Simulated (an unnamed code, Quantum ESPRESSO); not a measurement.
# Ni(111), 5 layers against a metal electrode, part 3 of 7

Aim: potential against charge for Ni(111), 5 layers facing a metal electrode, and the capacitance that follows.

Quantum ESPRESSO 7.5; plane-wave DFT, PBEsol, GBRV ultrasoft pseudopotentials; geometry by the unnamed code with PAW datasets.

So far. Step 2 (Relaxation with the unnamed code):  Held were the atoms numbered 1, 2 and 3; the forces quoted are those on the free ones. Step 3 (Self-consistent run, with startingpot = atomic): From atomic densities this run did not converge under open boundaries; a start from the density of a periodic run is one way round.

**5. Ground state: charge -0.0161 e**

The run with open boundaries is repeated, now from the density of the periodic run.

ESM with bc3 puts vacuum below and a metal electrode at the cell's upper end, z = c/2, which holds the counter charge and sets the zero of potential. tot_charge counts missing electrons, so a negative value adds electrons. The energies and forces that the log prints for charged cells are not used here.

q0.in reads:

```
&control
  prefix = 'q0'
  outdir = './out'
  pseudo_dir = './pseudo'
  calculation = 'scf'
  tprnfor = .true.
/
&system
  ibrav = 0
  nat = 5
  ntyp = 1
  ecutwfc = 40
  ecutrho = 200
  occupations = 'smearing'
  smearing = 'mv'
  degauss = 0.02
  assume_isolated = 'esm'
  esm_bc = 'bc3'
  tot_charge = -0.0161
  nspin = 2
  starting_magnetization(1) = 0.12
/
&electrons
  conv_thr = 1e-08
  mixing_beta = 0.4
  electron_maxstep = 120
  mixing_mode = 'local-TF'
  startingpot = 'file'
/
ATOMIC_SPECIES
  Ni  58.6934  ni_pbesol_v1.4.uspp.F.UPF
CELL_PARAMETERS angstrom
  2.48901586975992 0.00000000000000 0.00000000000000
  1.24450793487996 2.15555097363471 0.00000000000000
  0.00000000000000 0.00000000000000 23.12909179020000
ATOMIC_POSITIONS crystal
  Ni  0.666666666667 0.666666666667 -0.110250614693
  Ni  0.000000000000 0.000000000000 -0.022384088593
  Ni  0.333333333333 0.333333333333 0.065482437507
  Ni  0.666666666667 0.666666666667 0.153310436411
  Ni  -0.000000000000 0.000000000000 0.239957393810
K_POINTS automatic
  12 12 1 0 0 0
```

Command:

```
$ cp -r out/q0.pre.save out/q0.save
$ OMP_NUM_THREADS=1 mpirun -n 8 pw.x -nk 8 -in q0.in > q0.out
```

The log of the run:

```text
[banner, memory and clock lines left out]
Program PWSCF v.7.5 starts
[citation notice left out]

[...]
Message from routine setup:
[...]
bravais-lattice index     =            0
     lattice parameter (alat)  =       4.7036  a.u.
     unit-cell volume          =     837.4158 (a.u.)^3
     number of atoms/cell      =            5
     number of atomic types    =            1
     number of electrons       =        90.02
     number of Kohn-Sham states=           54
     kinetic-energy cutoff     =      40.0000  Ry
     charge density cutoff     =     200.0000  Ry
     scf convergence threshold =      1.0E-08
     mixing beta               =       0.4000
     number of iterations used =            8  local-TF  mixing
     Exchange-correlation= SLA  PW   PSX  PSC
                           (   1   4  10   8   0   0   0)

     Effective Screening Medium Method
     Boundary Conditions: Vacuum-Slab-Metal
     total charge in unit cell        =  -0.0161
     grid points for fit at edges     =        4

[...]
PseudoPot. # 1 for Ni read from file:
     ./pseudo/ni_pbesol_v1.4.uspp.F.UPF
     Pseudo is Ultrasoft + core correction, Zval = 18.0
     Generated by new atomic code, or converted to UPF format
     Using radial grid of  865 points,  6 beta functions with:
                l(1) =   0
                l(2) =   0
                l(3) =   1
                l(4) =   1
                l(5) =   2
                l(6) =   2
     Q(r) pseudized with 10 coefficients,  rinner =    0.980   0.980   0.980
                                                       0.980   0.980

     atomic species   valence    mass     pseudopotential
     Ni               18.00    58.69340     Ni( 1.00)

     Starting magnetic structure
     atomic species   magnetization
     Ni              0.120

      6 Sym. Ops. (no inversion) found

[...]
number of k points=    19  Marzari-Vanderbilt smearing, width (Ry)=  0.0200
[...]
Dense  grid:    40109 G-vectors     FFT dimensions: (  24,  24, 200)

     Smooth grid:    28759 G-vectors     FFT dimensions: (  20,  20, 180)

     Check: negative core charge=   -0.000017
     Generating pointlists ...
     new r_m :   0.4087 (alat units)  1.9223 (a.u.) for type    1

     The initial density is read from file :
     ./out/q0.save/charge-density

     starting charge      90.0000, renormalised to      90.0161

     negative rho (up, down):  2.159E-04 2.684E-04
     Starting wfcs are   65 randomized atomic wfcs

     Self-consistent Calculation

     iteration #  1     ecut=    40.00 Ry     beta= 0.40
     Davidson diagonalization with overlap
     c_bands:  5 eigenvalues not converged
     c_bands:  3 eigenvalues not converged
     c_bands:  3 eigenvalues not converged
     c_bands:  2 eigenvalues not converged
     c_bands:  4 eigenvalues not converged
     ethr =  1.00E-05,  avg # of iterations = 37.3

     negative rho (up, down):  1.954E-03 1.836E-03

     total energy              =   -1714.96682045 Ry
     estimated scf accuracy    <      17.36038931 Ry

     total magnetization       =     3.64 Bohr mag/cell
     absolute magnetization    =     4.19 Bohr mag/cell

     iteration #  2     ecut=    40.00 Ry     beta= 0.40
[...]
negative rho (up, down):  2.590E-03 2.464E-03

[...]
total energy              =   -1715.09360743 Ry
     estimated scf accuracy    <      18.20332498 Ry

     total magnetization       =     2.56 Bohr mag/cell
     absolute magnetization    =     3.11 Bohr mag/cell

     iteration #  3     ecut=    40.00 Ry     beta= 0.40
[...]
negative rho (up, down):  2.687E-03 2.555E-03

[...]
total energy              =   -1715.30982642 Ry
     estimated scf accuracy    <       3.38026488 Ry

     total magnetization       =     3.48 Bohr mag/cell
     absolute magnetization    =     3.99 Bohr mag/cell

     iteration #  4     ecut=    40.00 Ry     beta= 0.40
[...]
negative rho (up, down):  3.511E-03 3.321E-03

[...]
total energy              =   -1715.27266361 Ry
     estimated scf accuracy    <       1.99158737 Ry

     total magnetization       =     3.51 Bohr mag/cell
     absolute magnetization    =     4.03 Bohr mag/cell

     iteration #  5     ecut=    40.00 Ry     beta= 0.40
[...]
negative rho (up, down):  3.509E-03 3.296E-03

[...]
total energy              =   -1715.28838135 Ry
     estimated scf accuracy    <       0.31176621 Ry

     total magnetization       =     3.55 Bohr mag/cell
     absolute magnetization    =     4.07 Bohr mag/cell

     iteration #  6     ecut=    40.00 Ry     beta= 0.40
[...]
negative rho (up, down):  3.260E-03 3.065E-03

[...]
total energy              =   -1715.29296765 Ry
     estimated scf accuracy    <       0.22187302 Ry

     total magnetization       =     3.57 Bohr mag/cell
     absolute magnetization    =     4.10 Bohr mag/cell

[...]
iteration # 29     ecut=    40.00 Ry     beta= 0.40
[...]
negative rho (up, down):  2.081E-04 2.555E-04

[...]
total energy              =   -1715.31273067 Ry
     estimated scf accuracy    <       0.00000075 Ry

     total magnetization       =     3.58 Bohr mag/cell
     absolute magnetization    =     4.13 Bohr mag/cell

     iteration # 30     ecut=    40.00 Ry     beta= 0.40
[...]
negative rho (up, down):  2.059E-04 2.533E-04

[...]
total energy              =   -1715.31272965 Ry
     estimated scf accuracy    <       0.00000029 Ry

     total magnetization       =     3.58 Bohr mag/cell
     absolute magnetization    =     4.13 Bohr mag/cell

     iteration # 31     ecut=    40.00 Ry     beta= 0.40
[...]
negative rho (up, down):  2.044E-04 2.519E-04

[...]
total energy              =   -1715.31272920 Ry
     estimated scf accuracy    <       0.00000002 Ry

     total magnetization       =     3.58 Bohr mag/cell
     absolute magnetization    =     4.13 Bohr mag/cell

     iteration # 32     ecut=    40.00 Ry     beta= 0.40
[...]
negative rho (up, down):  2.030E-04 2.505E-04

     Magnetic moment per site  (integrated on atomic sphere of radius R)
     atom   1 (R=0.409)  charge= 16.5692  magn=  0.7713
     atom   2 (R=0.409)  charge= 16.6386  magn=  0.7730
     atom   3 (R=0.409)  charge= 16.6440  magn=  0.7306
     atom   4 (R=0.409)  charge= 16.6468  magn=  0.7706
     atom   5 (R=0.409)  charge= 16.5779  magn=  0.7673

[...]
End of self-consistent calculation

 ------ SPIN UP ------------

          k = 0.0000 0.0000 0.0000 (  3579 PWs)   bands (ev):

  -106.3618-106.3500-106.3159-106.0897-106.0756 -66.9567 -66.8873 -66.8031
   -66.7887 -66.7887 -66.7807 -66.7807 -66.7335 -66.7335 -66.5834 -66.5834
   -66.5722 -66.5722 -66.4887 -66.4701 -11.6772 -10.7384  -9.3799  -8.1757
    -7.7874  -5.5206  -5.4567  -5.3147  -5.3147  -5.2664  -5.2553  -5.2553
    -5.2041  -5.2041  -5.0203  -5.0203  -4.9782  -4.9782  -4.8888  -4.2212
    -4.2212  -4.1738  -4.1738  -3.9318  -3.9318  -3.6466  -3.6466  -3.5280
    -3.5280  -3.3528  -2.7041   0.8835   2.0460   2.6524

          k = 0.0000 0.0962 0.0000 (  3599 PWs)   bands (ev):

  -106.3602-106.3484-106.3147-106.0882-106.0742 -66.9534 -66.8866 -66.8094
   -66.7980 -66.7918 -66.7880 -66.7836 -66.7439 -66.7360 -66.5943 -66.5862
   -66.5831 -66.5750 -66.4877 -66.4690 -11.4383 -10.5082  -9.1637  -7.9787
    -7.6213  -5.6487  -5.5718  -5.3908  -5.3410  -5.2745  -5.2322  -5.2164
    -5.1772  -5.1094  -5.0595  -5.0264  -4.9840  -4.9403  -4.8846  -4.3242
    -4.3095  -4.1507  -4.1455  -4.1178  -3.9964  -3.9281  -3.6469  -3.6204
    -3.5238  -2.6786  -1.9313   1.1066   2.2686   2.8352

[...]
the Fermi energy is    -2.8012 ev

!    total energy              =   -1715.31276074 Ry
     estimated scf accuracy    <          2.5E-09 Ry
     smearing contrib. (-TS)   =      -0.00026272 Ry
     internal energy E=F+TS    =   -1715.31249803 Ry

     The total energy is F=E-TS. E is the sum of the following terms:
     one-electron contribution = -169510.34133965 Ry
     hartree contribution      =   84744.62863671 Ry
     xc contribution           =    -175.76153176 Ry
     ewald contribution        =   83226.16173667 Ry

     total magnetization       =     3.58 Bohr mag/cell
     absolute magnetization    =     4.13 Bohr mag/cell

     convergence has been achieved in  32 iterations

     negative rho (up, down):  2.030E-04 2.505E-04

     Forces acting on atoms (cartesian axes, Ry/au):

     atom    1 type  1   force =     0.00000000    0.00000000    0.01927747
     atom    2 type  1   force =     0.00000000    0.00000000   -0.00548132
     atom    3 type  1   force =    -0.00000000   -0.00000000   -0.00065681
     atom    4 type  1   force =     0.00000000    0.00000000    0.00048681
     atom    5 type  1   force =    -0.00000000   -0.00000000   -0.01334750

     Total force =     0.024093     Total SCF correction =     0.000224

[...]
```

Read from the output:

- Fermi energy: -2.801 eV
- magnetization: 3.58 μB
- site moments: 0.7713, 0.773, 0.7306, 0.7706, 0.7673 μB
- vacuum line at the lower end of the cell, over the Fermi level: 5.176 eV
- slope of the potential above: -0.5429 eV/Å
- vacuum line at the upper end of the cell, over the Fermi level: 2.801 eV

The potential energy, planar mean oscillates, so the rows of the table below give means over windows of 2.02 Å about each position, cut where the curve ends. Its maxima inside the range that stand out by 2 % of the span (Å: eV): -1.5: -0.0861, 0.5: -0.177, 2.5: -0.160, 4.5: -0.338, 7.8: 4.67. Its minima: -2.5: -25.2, -0.5: -25.0, 1.5: -25.3, 3.6: -25.2, 5.5: -25.2.

Electrostatic potential energy of an electron; zero at the Fermi level. The potential energy, planar mean by z; means over each step:

| z (Å) | potential energy, planar mean (eV) |
| --- | --- |
| -10.55 | 5.18 |
| -8.53 | 5.18 |
| -6.51 | 5.17 |
| -4.49 | 4.39 |
| -2.47 | -10.7 |
| -0.45 | -10.9 |
| 1.57 | -10.9 |
| 3.59 | -10.9 |
| 5.61 | -10.5 |
| 7.63 | 4.30 |
| 9.65 | 3.84 |

The run needed 32 iterations to bring the estimated error under 1e-08 Ry. The cell keeps a moment of 3.6 μB.

Inside the slab this potential holds the local part of the pseudopotentials, which can be repulsive at the nuclei; only its value in the vacuum has a meaning of its own.

Gauss's law asks for a slope of 180.95 q/A = -0.543 eV/Å in the gap; the run gives -0.543.

**6. Self-consistent run: charge -0.008 e**

The charge is stepped; where the run before has converged, its density is the start.

q1.in, as its differences from the input of step 5:

```diff
@@ -1,3 +1,3 @@
 &control
-  prefix = 'q0'
+  prefix = 'q1'
   outdir = './out'
@@ -18,3 +18,3 @@
   esm_bc = 'bc3'
-  tot_charge = -0.0161
+  tot_charge = -0.008
   nspin = 2
```

Command:

```
$ cp -r out/q0.save out/q1.save
$ OMP_NUM_THREADS=1 mpirun -n 8 pw.x -nk 8 -in q1.in > q1.out
```

The log of the run:

```text
[banner, memory and clock lines left out]
Program PWSCF v.7.5 starts
[...]
Message from routine setup:
[...]
number of electrons       =        90.01
     number of Kohn-Sham states=           54
     kinetic-energy cutoff     =      40.0000  Ry
     charge density cutoff     =     200.0000  Ry
[...]
number of k points=    19  Marzari-Vanderbilt smearing, width (Ry)=  0.0200
[...]
Dense  grid:    40109 G-vectors     FFT dimensions: (  24,  24, 200)
[...]
The initial density is read from file :
[...]
negative rho (up, down):  2.030E-04 2.505E-04
     Starting wfcs are   65 randomized atomic wfcs
[...]
negative rho (up, down):  2.974E-04 2.998E-04
[...]
estimated scf accuracy    <      10.65977988 Ry
     total magnetization       =     3.50 Bohr mag/cell
     absolute magnetization    =     4.04 Bohr mag/cell
[...]
negative rho (up, down):  4.381E-04 4.643E-04
[...]
estimated scf accuracy    <      16.67491799 Ry
     total magnetization       =     2.83 Bohr mag/cell
     absolute magnetization    =     3.39 Bohr mag/cell
[...]
negative rho (up, down):  4.535E-04 4.506E-04
[...]
estimated scf accuracy    <       2.18065642 Ry
     total magnetization       =     3.48 Bohr mag/cell
     absolute magnetization    =     3.99 Bohr mag/cell
[...]
negative rho (up, down):  4.531E-04 4.507E-04
[...]
estimated scf accuracy    <       0.21800925 Ry
     total magnetization       =     3.53 Bohr mag/cell
     absolute magnetization    =     4.05 Bohr mag/cell
[...]
negative rho (up, down):  4.360E-04 4.331E-04
[...]
estimated scf accuracy    <       0.09222736 Ry
     total magnetization       =     3.55 Bohr mag/cell
     absolute magnetization    =     4.07 Bohr mag/cell
[...]
negative rho (up, down):  3.446E-04 3.415E-04
[...]
estimated scf accuracy    <       0.06809706 Ry
     total magnetization       =     3.56 Bohr mag/cell
     absolute magnetization    =     4.09 Bohr mag/cell
[...]
negative rho (up, down):  2.529E-04 2.587E-04
[...]
estimated scf accuracy    <       0.07246617 Ry
     total magnetization       =     3.57 Bohr mag/cell
     absolute magnetization    =     4.10 Bohr mag/cell
[...]
negative rho (up, down):  1.313E-04 1.516E-04
[...]
estimated scf accuracy    <       0.14477105 Ry
     total magnetization       =     3.57 Bohr mag/cell
     absolute magnetization    =     4.10 Bohr mag/cell
[...]
negative rho (up, down):  5.277E-05 7.497E-05
[...]
estimated scf accuracy    <       0.03435530 Ry
     total magnetization       =     3.58 Bohr mag/cell
     absolute magnetization    =     4.11 Bohr mag/cell
[...]
negative rho (up, down):  2.585E-05 4.429E-05
[...]
estimated scf accuracy    <       0.01618948 Ry
     total magnetization       =     3.58 Bohr mag/cell
     absolute magnetization    =     4.12 Bohr mag/cell
[...]
negative rho (up, down):  1.270E-05 2.612E-05
[...]
estimated scf accuracy    <       0.00257150 Ry
     total magnetization       =     3.58 Bohr mag/cell
     absolute magnetization    =     4.13 Bohr mag/cell
[...]
negative rho (up, down):  1.478E-05 2.965E-05
[...]
estimated scf accuracy    <       0.00012704 Ry
     total magnetization       =     3.58 Bohr mag/cell
     absolute magnetization    =     4.13 Bohr mag/cell
[...]
negative rho (up, down):  1.873E-05 3.716E-05
[...]
estimated scf accuracy    <       0.00093229 Ry
     total magnetization       =     3.58 Bohr mag/cell
     absolute magnetization    =     4.13 Bohr mag/cell
[...]
negative rho (up, down):  3.224E-05 5.822E-05
[...]
estimated scf accuracy    <       0.00033777 Ry
     total magnetization       =     3.58 Bohr mag/cell
     absolute magnetization    =     4.13 Bohr mag/cell
[...]
negative rho (up, down):  4.061E-05 7.006E-05
[...]
estimated scf accuracy    <       0.00039892 Ry
     total magnetization       =     3.58 Bohr mag/cell
     absolute magnetization    =     4.13 Bohr mag/cell
[...]
negative rho (up, down):  5.310E-05 8.764E-05
[...]
estimated scf accuracy    <       0.00052077 Ry
     total magnetization       =     3.58 Bohr mag/cell
     absolute magnetization    =     4.13 Bohr mag/cell
[...]
negative rho (up, down):  9.269E-05 1.377E-04
[...]
estimated scf accuracy    <       0.00051494 Ry
     total magnetization       =     3.58 Bohr mag/cell
     absolute magnetization    =     4.13 Bohr mag/cell
[...]
negative rho (up, down):  1.139E-04 1.609E-04
[...]
estimated scf accuracy    <       0.00005020 Ry
     total magnetization       =     3.58 Bohr mag/cell
     absolute magnetization    =     4.13 Bohr mag/cell
[...]
negative rho (up, down):  1.492E-04 1.983E-04
[...]
estimated scf accuracy    <       0.00018038 Ry
     total magnetization       =     3.58 Bohr mag/cell
     absolute magnetization    =     4.13 Bohr mag/cell
[...]
negative rho (up, down):  1.739E-04 2.237E-04
[...]
estimated scf accuracy    <       0.00002111 Ry
     total magnetization       =     3.58 Bohr mag/cell
     absolute magnetization    =     4.13 Bohr mag/cell
[...]
negative rho (up, down):  1.882E-04 2.380E-04
[...]
estimated scf accuracy    <       0.00000682 Ry
     total magnetization       =     3.58 Bohr mag/cell
     absolute magnetization    =     4.13 Bohr mag/cell
[...]
negative rho (up, down):  1.900E-04 2.401E-04
[...]
estimated scf accuracy    <       0.00000391 Ry
     total magnetization       =     3.58 Bohr mag/cell
     absolute magnetization    =     4.13 Bohr mag/cell
[...]
negative rho (up, down):  1.933E-04 2.435E-04
[...]
estimated scf accuracy    <       0.00000011 Ry
     total magnetization       =     3.58 Bohr mag/cell
     absolute magnetization    =     4.13 Bohr mag/cell
[...]
negative rho (up, down):  1.983E-04 2.486E-04
[...]
estimated scf accuracy    <       0.00000009 Ry
     total magnetization       =     3.58 Bohr mag/cell
     absolute magnetization    =     4.13 Bohr mag/cell
[...]
negative rho (up, down):  2.037E-04 2.540E-04
[...]
estimated scf accuracy    <       0.00000003 Ry
     total magnetization       =     3.58 Bohr mag/cell
     absolute magnetization    =     4.13 Bohr mag/cell
[...]
negative rho (up, down):  2.079E-04 2.581E-04
[...]
estimated scf accuracy    <       0.00000016 Ry
     total magnetization       =     3.58 Bohr mag/cell
     absolute magnetization    =     4.13 Bohr mag/cell
[...]
negative rho (up, down):  2.084E-04 2.586E-04
[...]
estimated scf accuracy    <       0.00000002 Ry
     total magnetization       =     3.58 Bohr mag/cell
     absolute magnetization    =     4.13 Bohr mag/cell
[...]
negative rho (up, down):  2.103E-04 2.606E-04
[...]
the Fermi energy is    -3.9843 ev
!    total energy              =   -1715.31058145 Ry
     estimated scf accuracy    <          9.7E-09 Ry
     smearing contrib. (-TS)   =      -0.00025038 Ry
     internal energy E=F+TS    =   -1715.31033107 Ry
[...]
one-electron contribution = -169502.48834032 Ry
     hartree contribution      =   84736.77506750 Ry
     xc contribution           =    -175.75879493 Ry
     ewald contribution        =   83226.16173667 Ry
     total magnetization       =     3.58 Bohr mag/cell
     absolute magnetization    =     4.13 Bohr mag/cell
     convergence has been achieved in  28 iterations
     negative rho (up, down):  2.103E-04 2.606E-04
[...]
Total force =     0.024219     Total SCF correction =     0.001240
[...]
```

Read from the output:

```
Fermi energy                                                   : -3.984 eV
site moments                                                   : 0.7716, 0.7731, 0.7308, 0.7716, 0.7696 μB
vacuum line at the lower end of the cell, over the Fermi level : 5.170 eV
slope of the potential above                                   : -0.2697 eV/Å
vacuum line at the upper end of the cell, over the Fermi level : 3.984 eV
```

The electrode's potential over the Fermi level goes from 2.801 to 3.984 eV, the far face's from 5.176 to 5.170 eV.

(Continued in part 4 of 7.)

[Logs are printed without paths, hosts, clocks, repeated set-up lines and the standing remarks that a program may print on its own settings, such as how far it seeks lower states.]

[Hosts, paths, dates, database ids (printed as entryN), source tags and the programs' standing remarks are cut or masked in the printed files.]

[Maps of the electrostatic potential energy from the unnamed code leave out the sawtooth potential of an applied field or a dipole correction, so their vacuum need not be flat; planar profiles and work functions include it.]
